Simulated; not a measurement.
# What other settings do to the phonons of BiP (model cell, started as zinc blende), part 2 of 2

Aim: a phonon run on BiP (model cell, started as zinc blende) at the usual settings, then tests of other inputs against it.

DFT r2SCAN, scalar-relativistic, plane waves, PAW.

So far, highest frequency on the path or at a solved wavevector (cm⁻¹): step 3 (phonons on a q mesh) 226.

The structure was built from a prototype and need not be the compound's stable phase.

### Step 4. Test: a typed displacement of 0.3 Å

The change under test: a typed displacement of 0.3 Å. A short step drowns in force noise and a long one picks up anharmonic terms. Against the base run the input also has finite displacements, to which this key belongs, in place of linear response, in the unit cell and a cap on SCF iterations.

input.yaml reads:

```yaml
crystal:
  lattice:
    - [0.0, 3.2326122068, 3.2326122068]
    - [3.2326122068, 0.0, 3.2326122068]
    - [3.2326122068, 3.2326122068, 0.0]
  atoms:
    - { symbol: Bi, position: [0.0, 0.0, 0.0] }
    - { symbol: P, position: [0.25, 0.25, 0.25] }
kpoints:
  mp_grid: { grid: [12, 12, 12] }
hamiltonian:
  xc: r2scan
scf:
  occupations: { method: methfessel_paxton, width: 0.2 }
  max_iter: 90
output:
  eigenvalues: true
phonons:
  method: fd
  supercell: [1, 1, 1]
  amplitude: 0.3
```

Run with:

```console
$ dft run input.yaml --threads 4 --pin off --max-ram 7168MiB --backend cpu --events-out ev --progress --plain --runs-dir out
```

Numbers of over 12 decimals in the logs are rounded to 6 here.

The program printed:

```text
[...]
Crystal: 2 atoms, lattice volume = 67.560 Å³
Basis set: ecut = 500 eV, 1687 PW (Γ), exchange–correlation on 180×180×180 points (125 copies of the dense FFT grid, shifted against one another)
Bands: 14, of which v1, the nominal top of the filled ones, is band 10 counted from 1 (9 counted from 0)
Symmetry: 24 space group operations
k-points: 72 of 1728 (time reversal used)
[...]
SCF iter   1: F=—  HF=-13169.388028 eV  |F-HF|=—  |Δ(HF+E_count)|=         —  Δρ=2.94e-3  dr2=5.10e-3  dr2_τ=2.65e-3  ethr=1.77e-3  ⟨swp⟩=5.4  Hψ=5867  notcnv=0
[...]
SCF iter   8: F=-13169.392036 eV  HF=-13169.392036 eV  |F-HF|=2.20e-10  |Δ(HF+E_count)|=   1.04e-8  S|Δr|=    0.00e0  Δρ=8.99e-7  dr2=7.03e-10  dr2_τ=8.46e-12  ethr=5.00e-12  ⟨swp⟩=5.2  Hψ=5846  notcnv=0
SCF 1 converged in 8 iterations: F = -13169.392036 eV  dr2 = 7.03e-10
[...]
SCF iter   2: F=-13169.392036 eV  HF=-13169.392036 eV  |F-HF|=1.18e-10  |Δ(HF+E_count)|=  8.19e-11  S|Δr|=    0.00e0  Δρ=6.07e-7  dr2=3.70e-10  dr2_τ=3.55e-12  ethr=3.51e-12  ⟨swp⟩=4.6  Hψ=3147  notcnv=0
SCF 2 converged in 2 iterations: F = -13169.392036 eV  dr2 = 3.70e-10
Symmetry: 4 space group operations
k-points: 280 of 1728 (time reversal used)
[...]
SCF iter  10: F=-13169.198717 eV  HF=-13169.198717 eV  |F-HF|=2.00e-11  |Δ(HF+E_count)|=  1.75e-10  S|Δr|=    0.00e0  Δρ=1.76e-7  dr2=3.02e-11  dr2_τ=3.94e-13  ethr=1.00e-12  ⟨swp⟩=5.4  Hψ=14833  notcnv=0
SCF 3 converged in 10 iterations: F = -13169.198717 eV  dr2 = 3.02e-11
[...]
SCF iter  10: F=-13169.198717 eV  HF=-13169.198717 eV  |F-HF|=1.82e-11  |Δ(HF+E_count)|=  1.62e-10  S|Δr|=    0.00e0  Δρ=1.74e-7  dr2=3.00e-11  dr2_τ=3.87e-13  ethr=1.00e-12  ⟨swp⟩=5.4  Hψ=14881  notcnv=0
SCF 4 converged in 10 iterations: F = -13169.198717 eV  dr2 = 3.00e-11
the harmonic batch is solved at displacements of 0.0375 Å and a dr2 threshold of 1.0e-9 eV too, to whose constants those of the typed 0.3 Å and 1.0e-9 eV are held (scf.occupations.method, Limitations)
SCF iter   1: F=—  HF=-13169.388028 eV  |F-HF|=—  |Δ(HF+E_count)|=         —  Δρ=2.94e-3  dr2=5.10e-3  dr2_τ=2.65e-3  ethr=1.77e-3  ⟨swp⟩=5.4  Hψ=5867  notcnv=0
[...]
SCF iter   8: F=-13169.392036 eV  HF=-13169.392036 eV  |F-HF|=2.20e-10  |Δ(HF+E_count)|=   1.04e-8  S|Δr|=    0.00e0  Δρ=8.99e-7  dr2=7.03e-10  dr2_τ=8.46e-12  ethr=5.00e-12  ⟨swp⟩=5.2  Hψ=5846  notcnv=0
SCF 5 converged in 8 iterations: F = -13169.392036 eV  dr2 = 7.03e-10
[...]
SCF iter   2: F=-13169.392036 eV  HF=-13169.392036 eV  |F-HF|=1.18e-10  |Δ(HF+E_count)|=  8.19e-11  S|Δr|=    0.00e0  Δρ=6.07e-7  dr2=3.70e-10  dr2_τ=3.55e-12  ethr=3.51e-12  ⟨swp⟩=4.6  Hψ=3147  notcnv=0
SCF 6 converged in 2 iterations: F = -13169.392036 eV  dr2 = 3.70e-10
[...]
SCF iter   8: F=-13169.388751 eV  HF=-13169.388751 eV  |F-HF|=1.09e-11  |Δ(HF+E_count)|=  1.46e-10  S|Δr|=    0.00e0  Δρ=1.06e-7  dr2=7.38e-12  dr2_τ=1.30e-13  ethr=1.00e-12  ⟨swp⟩=5.8  Hψ=15244  notcnv=0
SCF 7 converged in 8 iterations: F = -13169.388751 eV  dr2 = 7.38e-12
[...]
SCF iter   8: F=-13169.388751 eV  HF=-13169.388751 eV  |F-HF|=1.46e-11  |Δ(HF+E_count)|=  1.44e-10  S|Δr|=    0.00e0  Δρ=1.06e-7  dr2=7.34e-12  dr2_τ=1.39e-13  ethr=1.00e-12  ⟨swp⟩=5.8  Hψ=15247  notcnv=0
SCF 8 converged in 8 iterations: F = -13169.388751 eV  dr2 = 7.34e-12
WARN: the harmonic batch is taken at displacements of 0.0375 Å and a dr2 threshold of 1.0e-9 eV from here on, in place of the typed 0.3 Å and 1.0e-9 eV, a step that its levels, its solves or its constants may not bear out (scf.occupations.method, Limitations); of what is allowed (1 % of a squared frequency or a pattern's product, and what the solves leave) the two part by 9.07
[...]
SCF iter   1: F=—  HF=-13169.388028 eV  |F-HF|=—  |Δ(HF+E_count)|=         —  Δρ=2.94e-3  dr2=5.10e-3  dr2_τ=2.65e-3  ethr=1.77e-3  ⟨swp⟩=5.4  Hψ=5867  notcnv=0
[...]
SCF iter   8: F=-13169.392036 eV  HF=-13169.392036 eV  |F-HF|=2.20e-10  |Δ(HF+E_count)|=   1.04e-8  S|Δr|=    0.00e0  Δρ=8.99e-7  dr2=7.03e-10  dr2_τ=8.46e-12  ethr=5.00e-12  ⟨swp⟩=5.2  Hψ=5846  notcnv=0
SCF 9 converged in 8 iterations: F = -13169.392036 eV  dr2 = 7.03e-10
[...]
SCF iter   2: F=-13169.392036 eV  HF=-13169.392036 eV  |F-HF|=1.18e-10  |Δ(HF+E_count)|=  8.19e-11  S|Δr|=    0.00e0  Δρ=6.07e-7  dr2=3.70e-10  dr2_τ=3.55e-12  ethr=3.51e-12  ⟨swp⟩=4.6  Hψ=3147  notcnv=0
SCF 10 converged in 2 iterations: F = -13169.392036 eV  dr2 = 3.70e-10
[...]
SCF iter   7: F=-13169.391212 eV  HF=-13169.391212 eV  |F-HF|=3.09e-11  |Δ(HF+E_count)|=  8.91e-11  S|Δr|=    0.00e0  Δρ=2.38e-7  dr2=3.99e-11  dr2_τ=1.61e-12  ethr=1.00e-12  ⟨swp⟩=6.0  Hψ=15655  notcnv=0
SCF 11 converged in 7 iterations: F = -13169.391212 eV  dr2 = 3.99e-11
[...]
SCF iter   7: F=-13169.391212 eV  HF=-13169.391212 eV  |F-HF|=2.36e-11  |Δ(HF+E_count)|=  1.16e-10  S|Δr|=    0.00e0  Δρ=2.31e-7  dr2=3.88e-11  dr2_τ=1.71e-12  ethr=1.00e-12  ⟨swp⟩=6.0  Hψ=15659  notcnv=0
SCF 12 converged in 7 iterations: F = -13169.391212 eV  dr2 = 3.88e-11
the harmonic batch is taken at displacements of 0.01875 Å and a dr2 threshold of 1.0e-9 eV from here on, in place of 0.0375 Å and 1.0e-9 eV, a step that its levels, its solves or its constants may not bear out (scf.occupations.method, Limitations); of what is allowed (1 % of a squared frequency or a pattern's product, and what the solves leave) the two part by 0.69
SCF converged after 2 iterations
[...]
Free energy (F): -13169.392036 eV
[...]
Internal energy: -13169.391040 eV  (E = F + TS)
E sigma→0 (E₀):  -13169.391787 eV
Entropy (-TS):   -0.000996 eV (-0.498 meV/atom)
Fermi energy:    6.391547 eV
[...]
--- Band table (eV; the first three rows and the last of 72) ---
  k-point 0: bands = [... 6 lower, 0.1073, 4.4399, 4.4399, 4.4399, 7.2908, 7.2908, 7.2908, 10.8946]
  k-point 1: bands = [... 6 lower, -0.1240, 4.3529, 4.3529, 4.4394, 7.3867, 7.4155, 7.4155, 11.2204]
  k-point 2: bands = [... 6 lower, -0.7112, 4.1459, 4.1459, 4.3591, 7.7153, 7.7153, 7.7796, 11.9679]
  k-point 71: bands = [... 6 lower, -4.0964, 2.1252, 2.1946, 6.7738, 8.0444, 8.9089, 10.1288, 12.7415]
--- Phonons: 2 displaced members + reference (amplitude 0.01875 Å, Σ member SCF iterations 14) ---
  symmetry images taken by strict's conditions (phonons.symmetry_images: auto; settled by no image being taken that strict refuses)
  ASR residual: 1.864e-5 → 0.000e0 eV/Å²; symmetrization residual: 2.281e-5 eV/Å²
  largest component of a force at the reference: 1.9e-15 eV/Å
  ASR residual per site (eV/Å²): 1.24e-5 1.86e-5
  Γ frequencies (cm⁻¹): 0.00 0.00 0.00 217.26 217.26 217.26
[...]
zero-point energy: 0.050637 eV/cell   skipped modes (ω ≤ 0): 3   left out of the sums: 1.02e-4 of the cell's modes: C_V's classical limit lies that fraction below 3 k_B per atom; for a crystal, a wire or a layer, F and S can be off by more, and a phonons.interpolated_qmesh denser along its periods is the remedy for the sampling
```

Elapsed: 100 s, on 4 threads of Arm Neoverse V2, shared host; peak memory 1.1 GiB.

Numbers from this step:

| Property | Result |
| --- | --- |
| sum-rule residual before enforcement | 1.86e-5 eV/Å² |
| highest optical mode at the zone centre (no LO-TO term) | 217.3 cm⁻¹ |
| lowest optical zone-centre mode | 217.3 cm⁻¹ |

Patterns of degenerate modes are one choice out of their space. Modes at Γ, with each element's share of the kinetic energy:

```
mode  frequency (cm⁻¹)  symmetry  Bi %  P %
   1               0.0  acoustic    87   13
   2               0.0  acoustic    87   13
   3               0.0  acoustic    87   13
   4             217.3        T2    13   87
   5             217.3        T2    13   87
   6             217.3        T2    13   87
```

With finite displacements and a typed displacement of 0.3 Å in place of linear response, the modes at Γ move by up to 0.3 cm⁻¹. The program judged the typed step too long and went on with 0.01875 Å, as its log says.

### Step 5. Test: response accuracy high

The change under test: response accuracy high. The key sets when the response loops end.

input.yaml, the sections that differ from step 4:

```yaml
scf:
  occupations: { method: methfessel_paxton, width: 0.2 }
phonons:
  method: dfpt
  qmesh: [2, 2, 2]
  temperatures: { t_max: 1000, t_step: 50 }
  qpath:
    path:
      - [[0.0, 0.0, 0.0], [-0.5, -0.5, 0.0], [-0.375, -0.375, 0.25]]
      - [[-0.375, 0.0, 0.375], [0.0, 0.0, 0.0], [0.0, 0.0, 0.5], [-0.5, -0.25, 0.25], [-0.5, -0.5, 0.0]]
    npoints: 10
  response_accuracy: high
# crystal, kpoints, hamiltonian, output: as in step 4
```

The program printed:

```text
Warning: phonons: the dynamical matrix that this run interpolates holds no multipole term above the dipole-dipole one, and a site of this crystal is no centre of inversion, so its interpolated transverse optical and acoustic branches and sound speeds can stay off near Gamma, and the density of states and the thermodynamics with them. What a run solves at a wave vector of phonons.qpoints, Gamma apart, where the deck admits one, is free of this, and under fd what a larger phonons.supercell samples
Engine: dft, aarch64-unknown-linux-gnu
Pseudopotentials: kind: paw
Pseudopotential: Bi, paw, valence charge 15, recommended cutoff 500 eV (meta_gga), Bi.paw
Pseudopotential: P, paw, valence charge 5, recommended cutoff 500 eV (meta_gga), P.paw
Functional definition: r2SCAN
  parameter k0 = 0.174
  parameter k1 = 0.065
  parameter a1 = 4.9479
  exchange = r2scan_x(k0 = k0, k1 = k1, a1 = a1)
  correlation = r2scan_c
Crystal: 2 atoms, lattice volume = 67.560 Å³
Basis set: ecut = 500 eV, 1687 PW (Γ), exchange–correlation on 180×180×180 points (125 copies of the dense FFT grid, shifted against one another)
Bands: 14, of which v1, the nominal top of the filled ones, is band 10 counted from 1 (9 counted from 0)
Symmetry: 24 space group operations
k-points: 280 of 1728 (irreducible under 4 space group operations, time reversal used)
Non-local potential: Bi, projectors of the file, l = 0: 2, l = 1: 2, l = 2: 2, l = 3: 2
Non-local potential: P, projectors of the file, l = 0: 2, l = 1: 2, l = 2: 2
PAW form: soft (Blöchl's): semilocal exchange-correlation on the pseudo side does not see the compensation charge
PAW frozen core: Bi, regenerated for the run's functional (the file was generated under x = pbe(κ = 0.804, μ = 0.219515), c = pbe(β = 0.066725))
PAW frozen core: P, regenerated for the run's functional (the file was generated under x = pbe(κ = 0.804, μ = 0.219515), c = pbe(β = 0.066725))
PAW one-centre angular grid: Bi, 590 points (default); XC on 160 Gauss nodes
PAW one-centre angular grid: P, 302 points (default); XC on 160 Gauss nodes
Initial density: superposition of atomic densities (neutral atoms: chi_scale 0, normalization atom), corrected by the library's trained network
Initial wavefunctions: pseudopotential atomic-orbital guess
Functional: x = r2scan, c = r2scan; τ floored in thin density (d = 2e-4 eV/Å³)
SCF iter   1: F=—  HF=-13169.388003 eV  |F-HF|=—  |Δ(HF+E_count)|=         —  Δρ=2.93e-3  dr2=5.09e-3  dr2_τ=2.65e-3  ethr=1.77e-3  ⟨swp⟩=5.4  Hψ=22736  notcnv=0
preconditioner: auto → Kerker (q_TF=auto, 2.227 Å⁻¹)  [metal: Δε(μ)=0.046 eV  Ē_g=9.311 eV  σ=0.200 eV  W_gap=0.19  n_scr=14 (ndim 8)  ℏωp=14.3 eV  f_vac=0.025  D(μ)=0.89/eV (n_scr^D=0)]
SCF iter   2: F=—  HF=-13169.391883 eV  |F-HF|=—  |Δ(HF+E_count)|=   3.88e-3  S|Δr|=    0.00e0  Δρ=1.73e-3  dr2=1.94e-3  dr2_τ=7.85e-5  ethr=2.55e-5  ⟨swp⟩=2.7  Hψ=9298  notcnv=0
SCF iter   3: F=—  HF=-13169.391999 eV  |F-HF|=—  |Δ(HF+E_count)|=   1.16e-4  S|Δr|=    0.00e0  Δρ=2.75e-4  dr2=1.03e-4  dr2_τ=2.61e-6  ethr=9.71e-6  ⟨swp⟩=2.2  Hψ=5643  notcnv=0
SCF iter   4: F=—  HF=-13169.392026 eV  |F-HF|=—  |Δ(HF+E_count)|=   2.77e-5  S|Δr|=    0.00e0  Δρ=1.19e-4  dr2=1.58e-5  dr2_τ=1.87e-7  ethr=5.15e-7  ⟨swp⟩=2.0  Hψ=4901  notcnv=0
SCF iter   5: F=—  HF=-13169.392027 eV  |F-HF|=—  |Δ(HF+E_count)|=   4.23e-7  S|Δr|=    0.00e0  Δρ=3.58e-5  dr2=2.00e-6  dr2_τ=6.84e-8  ethr=7.89e-8  ⟨swp⟩=2.0  Hψ=4897  notcnv=0
SCF iter   6: F=—  HF=-13169.392036 eV  |F-HF|=—  |Δ(HF+E_count)|=   8.98e-6  S|Δr|=    0.00e0  Δρ=1.45e-5  dr2=1.93e-7  dr2_τ=7.73e-9  ethr=9.99e-9  ⟨swp⟩=2.0  Hψ=4927  notcnv=0
SCF iter   7: F=—  HF=-13169.392036 eV  |F-HF|=—  |Δ(HF+E_count)|=   1.12e-7  S|Δr|=    0.00e0  Δρ=3.74e-6  dr2=9.92e-9  dr2_τ=4.61e-10  ethr=9.65e-10  ⟨swp⟩=3.0  Hψ=8121  notcnv=0
SCF iter   8: F=—  HF=-13169.392036 eV  |F-HF|=—  |Δ(HF+E_count)|=   1.11e-8  S|Δr|=    0.00e0  Δρ=9.11e-7  dr2=6.97e-10  dr2_τ=9.52e-12  ethr=4.96e-11  ⟨swp⟩=2.1  Hψ=5406  notcnv=0
SCF iter   9: F=—  HF=-13169.392036 eV  |F-HF|=—  |Δ(HF+E_count)|=  3.20e-10  S|Δr|=    0.00e0  Δρ=2.03e-7  dr2=6.79e-11  dr2_τ=2.99e-13  ethr=3.49e-12  ⟨swp⟩=2.0  Hψ=5114  notcnv=0
SCF iter  10: F=-13169.392036 eV  HF=-13169.392036 eV  |F-HF|=3.64e-12  |Δ(HF+E_count)|=  9.64e-11  S|Δr|=    0.00e0  Δρ=7.36e-8  dr2=7.11e-12  dr2_τ=7.25e-14  ethr=1.00e-12  ⟨swp⟩=8.7  Hψ=25393  notcnv=0
SCF 1 converged in 10 iterations: F = -13169.392036 eV  dr2 = 7.11e-12
  Residual-converged pass: ⟨swp⟩=1.1  Hψ=5078  notcnv=0  max |occ|·‖R‖ = 7.1e-9 eV (tolerance 1.0e-8 eV)  dr2=7.11e-12  dr2_τ=7.25e-14  dr2_onsite=7.34e-14  max |Δocc| = 2.1e-10
[...]
k-points: 72 of 1728 (time reversal used)
[...]
eigensolver tolerance schedule: the retry pair's looser diagonalisation over-reported the residual by 192353.12 of it (diagonalisation noise at an unbounded share of the residual, at the tolerance the schedule requests for it); recorded, not acted on — ethr = c·dr2/N_el stays at c = 1.0e-1
[...]
SCF 2 converged in 3 iterations: F = -13169.392036 eV  dr2 = 2.68e-12
phonons: the bands overlap, so this run is a metal and interpolates without the dipole-dipole term. If the crystal is really an insulator or semiconductor, its LO-TO splitting is missing
DFPT response loops at Γ: preconditioner auto → Kerker (q_TF=auto, 2.227 Å⁻¹) (partly filled bands, converged f_vac=0.034); β = 1.00, the filter's whole step (`scf.mixing.beta` (0.50) is not read by the response loops under this deck's `scf.mixing.preconditioner`; to damp them name `kerker` or `kerker_dos`, under which they read `scf.mixing.beta`, and type it under 1.00, their step now; both keys bind the ground state too); Broyden in place of MSR1
NSCF: frozen V_eff on 72 k-points
WARN: eigensolver did not converge in 32 slots of this pass, the one above among them; of largest residual over every band (k=15): 1 band(s) unlocked (lowest unlocked band 13, counted from 0; max residual 1.88e-1 eV among the unlocked bands, 1.88e-1 eV over every band); of lowest unlocked band (k=2): band 13
NSCF: frozen V_eff on 952 k-points
DFPT response loops at q = (0, 0, -0.5) (fractional): mixed as the last ones told, above
```

Wall time 2.8 min (4 threads); peak memory 3 GiB.

The run was cut off at the time limit after its SCF cycle had converged; no result of it is taken.

### Step 6. Results

```json
{
  "highest optical mode at the zone centre (no LO-TO term), base": "218 cm⁻¹",
  "lowest optical zone-centre mode, base": "218 cm⁻¹",
  "highest optical mode at the zone centre (no LO-TO term), a typed displacement of 0.3 Å": "217 cm⁻¹",
  "lowest optical zone-centre mode, a typed displacement of 0.3 Å": "217 cm⁻¹"
}
```

What this shows: With finite displacements and a typed displacement of 0.3 Å in place of linear response, the modes at Γ move by up to 0.3 cm⁻¹. The program judged the typed step too long and went on with 0.01875 Å, as its log says. With response accuracy high the run was stopped at its time limit after 165 s, which says nothing on the setting. The base run itself has imaginary modes: it ran to its end, but the structure is not a minimum. With no gap, or one that is small against the smearing, the frequencies hang on the k mesh and the smearing, most of all near Kohn anomalies. Spin-orbit coupling is left out, which can matter for the heavy elements here. A phonon run warned that its eigensolver left some bands unconverged in a pass. The starting cell was built on a prototype and not taken from a measurement, so the phase need not exist. These are harmonic frequencies at zero temperature: anharmonic shifts, linewidths and thermal expansion are left out.

[Logs are printed without paths, hosts, clocks, repeated set-up lines and the standing remarks that a program may print on its own settings, such as how far it seeks lower states.]

[Hosts, paths, dates, database ids (printed as entryN), source tags and the programs' standing remarks are cut or masked in the printed files.]
